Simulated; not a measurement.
# Gaps and forces of glassy 43SiO2-23Al2O3-34BaO (mol %) (109 atoms) up the ladder of functionals, part 2 of 2

Aim: see how levels and forces of glassy 43SiO2-23Al2O3-34BaO (mol %) (109 atoms) change from semilocal to hybrid functionals, and at what cost.

Kohn-Sham DFT, PBE, PAW (set soft_2), plane waves.

The cell: 15 Si, 16 Al, 12 Ba and 66 O. The quench rate of 50 K/ps far exceeds what a furnace or splat quench reaches. The network of bonds at the start is that of the classical potential that made the cell. Only the Γ point is sampled, in a cell whose shortest periodic width is 12 Å. The levels lack spin–orbit coupling.

So far. Step 7 (Functional PBEsol): Forces differ from the reference by 49 meV/Å r.m.s., 3.6 % of their size; the pressure by -3.2 GPa and the gap by -0.092 eV. Step 8 (Functional B3LYP): Forces differ from the reference by 173 meV/Å r.m.s., 13 % of their size; the pressure by -1.9 GPa and the gap by +1.8 eV. It took 7.6 min and 17 cycles; the reference's time can't be set against it, since the two runs asked for unlike analyses.

**10. The reference in detail**

With the settings judged, the reference run is read for its physics.

Neighbours are counted within 2.23 Å (O-Al), 2.12 Å (O-Si), 3.29 Å (O-Ba).

Length of the force by element and coordination:

```csv
element,coordination,atoms,mean length of the force (eV/Å),spread,least,most
Al,all,16,1.76,0.890,0.713,3.96
Al,3,1,1.08,0,1.08,1.08
Al,4,13,1.95,0.878,0.851,3.96
Al,6,2,0.841,0.128,0.713,0.969
Ba,all,12,0.918,0.245,0.480,1.19
Ba,5,1,0.970,0,0.970,0.970
Ba,6,3,0.928,0.211,0.644,1.15
Ba,7,3,0.757,0.242,0.480,1.07
Ba,8,5,0.998,0.244,0.524,1.19
O,all,66,2.07,1.23,0.313,6.10
O,2,8,2.23,1.47,0.313,4.67
O,3,39,2.05,1.28,0.317,6.10
O,4,17,2.13,1.01,0.542,3.71
O,5,2,1.25,0.307,0.940,1.55
Si,all,15,2.83,1.14,1.01,4.22
```

Löwdin charges by element and coordination (they lack the spilled electrons, 0.073 e an atom on average):

```csv
element,coordination,atoms,mean charge (e),spread,least,most
Al,all,16,1.23,0.0525,1.15,1.34
Al,3,1,1.28,0,1.28,1.28
Al,4,13,1.23,0.0563,1.15,1.34
Al,6,2,1.22,0.013,1.21,1.23
Ba,all,12,1.90,0.0308,1.86,1.95
Ba,5,1,1.90,0,1.90,1.90
Ba,6,3,1.87,0.015,1.86,1.89
Ba,7,3,1.89,0.0304,1.87,1.93
Ba,8,5,1.92,0.025,1.88,1.95
O,all,66,-0.905,0.0736,-1.09,-0.779
O,2,8,-0.838,0.0611,-0.986,-0.779
O,3,39,-0.894,0.0636,-1.03,-0.809
O,4,17,-0.958,0.0672,-1.09,-0.825
O,5,2,-0.929,0.0411,-0.970,-0.888
Si,all,15,1.68,0.0569,1.53,1.77
```

Density of states as counts of states in windows of 1 eV (from the Fermi level), total and the larger projections:

```csv
from (eV),to (eV),total,O p,Ba p
-18,-17,4.6,0.0,0.1
-17,-16,1.9,0.0,0.1
-16,-15,0.0,0.0,0.0
-15,-14,0.6,0.0,0.5
-14,-13,36.5,1.0,34.6
-13,-12,31.8,1.0,30.0
-12,-11,6.5,2.4,2.9
-11,-10,7.4,5.0,0.1
-10,-9,11.2,8.0,0.1
-9,-8,20.7,15.5,0.1
-8,-7,28.8,22.2,0.2
-7,-6,45.4,36.2,0.3
-6,-5,61.9,52.6,0.4
-5,-4,75.8,68.4,0.6
-4,-3,72.3,67.3,0.4
-3,-2,59.8,56.6,0.3
-2,-1,9.4,8.8,0.1
-1,1,0.0,0.0,0.0
1,2,2.0,0.1,0.0
2,3,19.9,1.3,0.1
3,4,33.3,1.8,0.1
4,5,48.8,2.6,0.1
```

The curve was stored every 0.10 eV, coarse against its broadening of 0.08 eV, so these counts are rough.

Between -26 and -18 eV lie 125 more states.

The levels nearest the highest filled one (over half full), pooled over k-points and spins:

```csv
level less the highest filled one (eV),occupation
-0.522,2
-0.451,2
-0.334,2
-0.217,2
-0.185,2
0,2
3.08,0
3.74,0
3.87,0
3.94,0
3.95,0
4.02,0
```

Electrostatic potential energy in the bc plane at fractional x = 0.037, with atoms of Si and Al and Ba and O within 0.2 Å of it. With pseudopotentials it is smooth inside the atoms' cores, unlike the true potential.

Ten even steps from '0' (-37 eV) to '9' (12 eV), each cell a mean:
```
589999998621258999988888999986666
589999998400027899874345799986565
789999976510157899731002589998666
479999720266789998620001479999874
038999721389999999742113689999940
269999976688999999876567899999862
789999865657889998888899999997544
589998757866777865689999999986100
689999866656888510048999999997312
899999877778998400038999999998767
999999647999998732368998888899988
989999878999998423799875334689999
766789999999997101799852001378988
322368998877888535999841000268885
100147887533468999999863112578874
211257875200026899999987667888875
645678875100015899999999999999987
888899986311147899999999999999999
999999998765678999988999999999999
999999999988899999622699999999999
999999999999999999400499999999999
999999996579999999855899999999999
999999971017999999999999999999888
789999983136789999999999999997655
```
Columns run along b (11.6 Å; values clipped at the 3rd and 97th percentile), rows up along c (11.6 Å). Atoms in or near the plane, at fractional coordinates: Si at (0.52, 0.61), Si at (0.34, 0.92), Al at (0.27, 0.68), Ba at (0.65, 0.85), Ba at (0.76, 0.44), Ba at (0.34, 0.31), O at (0.49, 0.47), O at (0.99, 0.80), O at (0.60, 0.15), O at (0.28, 0.05).

Valence density in the bc plane at fractional x = 0.037, with atoms of Si and Al and Ba and O within 0.2 Å of it. It is the smooth field of the valence electrons, not physical close to the nuclei.

Values in e/Å³, 13 rows by 16 columns, each cell a mean:
```
0.2 0.1 0.1 0.2 0.6 0.4 0.5 0.5 0.2 0.2 0.5 0.3 0.1 0.2 0.2 0.1
0.6 0.1 0.1 1.4 1.8 0.4 0.6 0.7 0.3 1.0 1.0 1.0 0.2 0.1 0.2 0.7
3.6 0.3 0.2 2.4 2.7 0.3 0.1 0.1 0.1 0.7 1.1 0.8 0.1 0.0 0.3 3.3
0.7 0.1 0.1 0.2 0.3 0.3 0.6 0.3 0.1 0.1 0.2 0.1 0.0 0.1 0.2 0.8
0.3 0.1 0.1 0.3 0.1 0.3 0.7 0.5 0.2 0.3 0.2 0.1 0.0 0.1 0.4 0.6
0.2 0.1 0.3 1.4 0.6 0.1 0.1 0.5 0.5 0.3 0.2 0.2 0.2 0.1 0.4 0.8
0.3 0.2 0.2 0.6 0.3 0.1 0.3 3.3 3.4 0.3 0.3 1.0 1.1 0.6 0.1 0.2
1.2 1.1 0.3 0.1 0.3 0.5 0.4 1.4 1.3 0.1 0.3 1.1 1.0 0.8 0.1 0.4
1.1 1.1 0.3 0.2 1.0 0.9 1.0 0.2 0.0 0.0 0.1 0.3 0.5 0.2 0.0 0.4
0.2 0.2 0.1 0.1 0.8 1.0 0.8 0.1 0.1 0.1 0.1 0.0 0.0 0.0 0.0 0.0
0.1 0.2 0.1 0.0 0.1 0.2 0.1 0.0 0.5 3.1 1.3 0.1 0.0 0.0 0.0 0.0
0.1 0.1 0.1 0.3 1.4 0.5 0.0 0.0 0.4 2.8 1.1 0.1 0.0 0.0 0.0 0.0
0.1 0.1 0.1 0.9 4.4 1.5 0.1 0.1 0.1 0.1 0.1 0.0 0.0 0.1 0.1 0.1
```
Columns run along b (11.6 Å), rows up along c (11.6 Å). Atoms in or near the plane, at fractional coordinates: Si at (0.52, 0.61), Si at (0.34, 0.92), Al at (0.27, 0.68), Ba at (0.65, 0.85), Ba at (0.76, 0.44), Ba at (0.34, 0.31), O at (0.49, 0.47), O at (0.99, 0.80), O at (0.60, 0.15), O at (0.28, 0.05).

Mean Löwdin charges: Al +1.23, Ba +1.90, O -0.90, Si +1.68 e (they miss 1.3 % of the electrons, so they add up to more than the cell's charge).

**11. Local order**

Bonds and neighbours are counted at the geometry of the runs.

Density 3.76 g/cm³, 14.40 Å³ an atom.

g(r), total and by pair (bins of 0.2 Å):

```csv
r (Å),total,O-O,O-Al,O-Si,O-Ba,Al-Al,Al-Si
1.40,0.05,0.00,0.00,0.29,0.00,0.00,0.00
1.60,2.55,0.00,1.72,13.50,0.00,0.00,0.00
1.80,1.76,0.00,9.12,0.83,0.00,0.00,0.00
2.00,0.27,0.00,1.53,0.00,0.00,0.00,0.00
2.20,0.02,0.00,0.13,0.00,0.00,0.00,0.00
2.40,0.18,0.24,0.31,0.00,0.26,0.00,0.00
2.60,1.49,3.52,0.00,0.00,1.37,0.71,0.00
2.80,1.54,2.85,0.22,0.00,2.59,3.06,0.68
3.00,1.16,1.22,0.27,0.41,3.00,2.15,2.55
3.20,0.83,0.76,0.52,0.66,0.78,1.90,2.79
3.40,1.04,0.57,0.87,0.93,1.01,3.02,2.97
3.60,0.84,0.51,0.87,0.97,0.79,0.39,0.39
3.80,1.04,0.65,1.43,1.43,0.88,0.00,0.89
4.00,0.93,0.67,1.22,1.42,0.54,0.00,0.32
4.20,1.21,0.71,2.10,1.97,0.54,0.00,0.44
4.40,1.03,0.90,1.41,1.04,1.05,0.26,0.27
4.60,0.95,1.08,0.95,0.80,1.22,0.94,0.49
4.80,0.99,1.16,0.77,0.63,1.07,1.89,1.46
5.00,1.06,1.31,0.45,0.93,1.75,1.37,0.74
5.20,1.06,1.43,0.68,0.72,1.26,0.89,1.25
5.40,0.93,1.17,0.69,0.82,1.06,0.17,1.17
5.60,0.96,1.19,0.81,0.76,0.86,0.77,1.25
```

Bonds by pair of elements; cutoffs follow the first minimum of g(r), held within bounds set by covalent radii, and pairs that aren't listed don't count as bonded:

```csv
pair A-B,cutoff (Å),bonds,mean length (Å),spread (Å),shortest (Å),B about A,A about B
O-Al,2.23,67,1.79,0.102,1.64,1.01,4.19
O-Si,2.12,60,1.61,0.056,1.49,0.909,4
O-Ba,3.29,84,2.90,0.182,2.43,1.27,7
```

How many atoms have how many bonded neighbours:

```csv
element,mean,2,3,4,5,6,7,8
Al,4.19,0,1,13,0,2,0,0
Ba,7,0,0,0,1,3,3,5
O,3.20,8,39,17,2,0,0,0
Si,4,0,0,15,0,0,0,0
```

Oxygen atoms by the number of network formers (Si, P, Ge, B, Al, As, Ga) bound to them:

```csv
network formers bound to O,O atoms,per cent
0,0,0
1,11,16.7
2,49,74.2
3,6,9.1
```

Network units: each former by its oxygen neighbours and how many of them bridge to another former:

```csv
former,O neighbours,bridging O,atoms
Si,4,1,1
Si,4,2,1
Si,4,3,5
Si,4,4,8
Al,3,3,1
Al,4,3,1
Al,4,4,12
Al,6,6,2
```

Rings of the network by King's shortest-path rule, up to 12 atoms, one path for each pair of neighbours; H, halogens, alkali and alkaline-earth atoms are left out, and the last column divides by all other atoms, bonded or not:

```csv
ring size (atoms),rings,per network atom
4,5,0.052
6,8,0.082
8,11,0.113
10,12,0.124
12,9,0.093
```

For some of the pairs, g(r) has its first main peak near 2.7 Å (O-O), 1.8 Å (O-Al), 1.6 Å (O-Si) and 2.9 Å (O-Ba). With the cutoffs above, 81 % of Al atoms have 4, 42 % of Ba atoms have 8, 59 % of O atoms have 3 and all Si atoms have 4 bonded neighbours. 74 % of the oxygens bridge two formers (Si and Al) and 17 % are non-bridging; 9 % join three. The commonest Al unit has 4 oxygens, 4 of them shared with other formers (12 of 16 atoms). Rings of 10 atoms are the most common (27 % of those counted); sizes run from 4 to 12, where the search stops.

A closer look about O96, which has 5 bonded neighbours where the commonest count for O is 3: 12 atoms, nearest first, numbered in the order of the input, with positions taken from that point.

```csv
atom,x,y,z,distance (Å),bonds,Löwdin charge (e),Fx,Fy,Fz (eV/Å)
O96,0.00,0.00,0.00,0.00,5,-0.97,0.29,0.38,-0.81
Al18,0.43,-0.23,1.65,1.72,4,1.19,0.90,-2.36,1.44
Al29,-0.99,0.51,-1.37,1.77,4,1.20,-0.38,1.20,-0.02
O70,-0.94,-0.95,-2.29,2.65,3,-0.89,0.03,-0.89,-0.24
O54,2.13,-0.85,1.52,2.76,3,-0.91,-0.46,-0.07,-1.34
O94,0.49,1.26,2.43,2.78,4,-0.98,-0.34,2.38,0.38
O65,-2.64,0.53,-0.73,2.78,4,-0.89,-0.52,-0.51,0.25
Ba43,1.71,2.35,-0.26,2.92,6,1.89,0.91,-0.56,0.43
Ba42,-2.05,-2.08,0.11,2.92,8,1.95,-0.13,-0.45,0.24
O89,-0.35,2.09,-2.06,2.96,3,-0.95,1.01,-2.05,0.62
Ba32,1.95,-2.07,-0.86,2.97,8,1.94,-0.34,-0.22,1.07
O68,-0.39,-1.62,2.47,2.99,3,-0.89,-0.40,0.90,-0.61
```

The column of bonds counts only the pairs O-Al within 2.23 Å, O-Si within 2.12 Å, O-Ba within 3.29 Å; other neighbours, such as metal atoms beside each other in a compound, aren't counted, and periodic images can show an atom twice.

**12. Summary of results**

- free energy per atom: -1166.2574 eV/atom
- pressure: 5.97 GPa
- r.m.s. force component: 1.35 eV/Å
- gap (highest filled to lowest empty level): 3.081 eV
- wall time of the 7 DFT runs: 28 min

In words: In order of size, the gap is 2.90 eV (LDA), 2.99 eV (PBEsol), 3.08 eV (PBE), 3.59 eV (r2SCAN), 4.57 eV (HSE06), 4.92 eV (B3LYP) and 5.32 eV (PBE0). Among the changes of functional, dispersion, potentials or spin set against this reference, functional B3LYP moves the forces most, by 173 meV/Å r.m.s. (13 %). The gap changes by +1.49 eV with HSE06.

Between filled and empty levels lie 3.08 eV (at Γ alone); a semilocal functional tends to put such gaps too low. In a disordered cell it changes from sample to sample, and tail or defect levels can set it. With the cutoffs above, 81 % of Al atoms have 4, 42 % of Ba atoms have 8, 59 % of O atoms have 3 and all Si atoms have 4 bonded neighbours. 74 % of the oxygens bridge two formers (Si and Al) and 17 % are non-bridging; 9 % join three.

What to keep in mind: The force components of 1.3 eV/Å r.m.s. reflect the temperature of the frame as well as the gap between the generating potential and DFT. The pressure of 6.0 GPa is that of one thermal frame, in which the classical model's bond lengths enter as well as the volume, without the kinetic term.

Wall times in the study that this comes from, which may hold more runs than are used here (SCF and DOS, Ba12Al16Si15O66, 109 atoms, k-mesh 1×1×1), all on 4 threads of Arm Neoverse V2, shared host:

| level | cutoff | wall time |
| --- | --- | --- |
| PBE | 420 eV | 33 s |
| HSE06 | 420 eV | 9 min |
| r2SCAN | 500 eV | 74 s |
| LDA | 420 eV | 30 s |
| PBE0 | 420 eV | 8.5 min |
| PBEsol | 420 eV | 28 s |
| B3LYP | 420 eV | 7.6 min |

[Logs are printed without paths, hosts, clocks, repeated set-up lines and the standing remarks that a program may print on its own settings, such as how far it seeks lower states.]

[Hosts, paths, dates, database ids (printed as entryN), source tags and the programs' standing remarks are cut or masked in the printed files.]
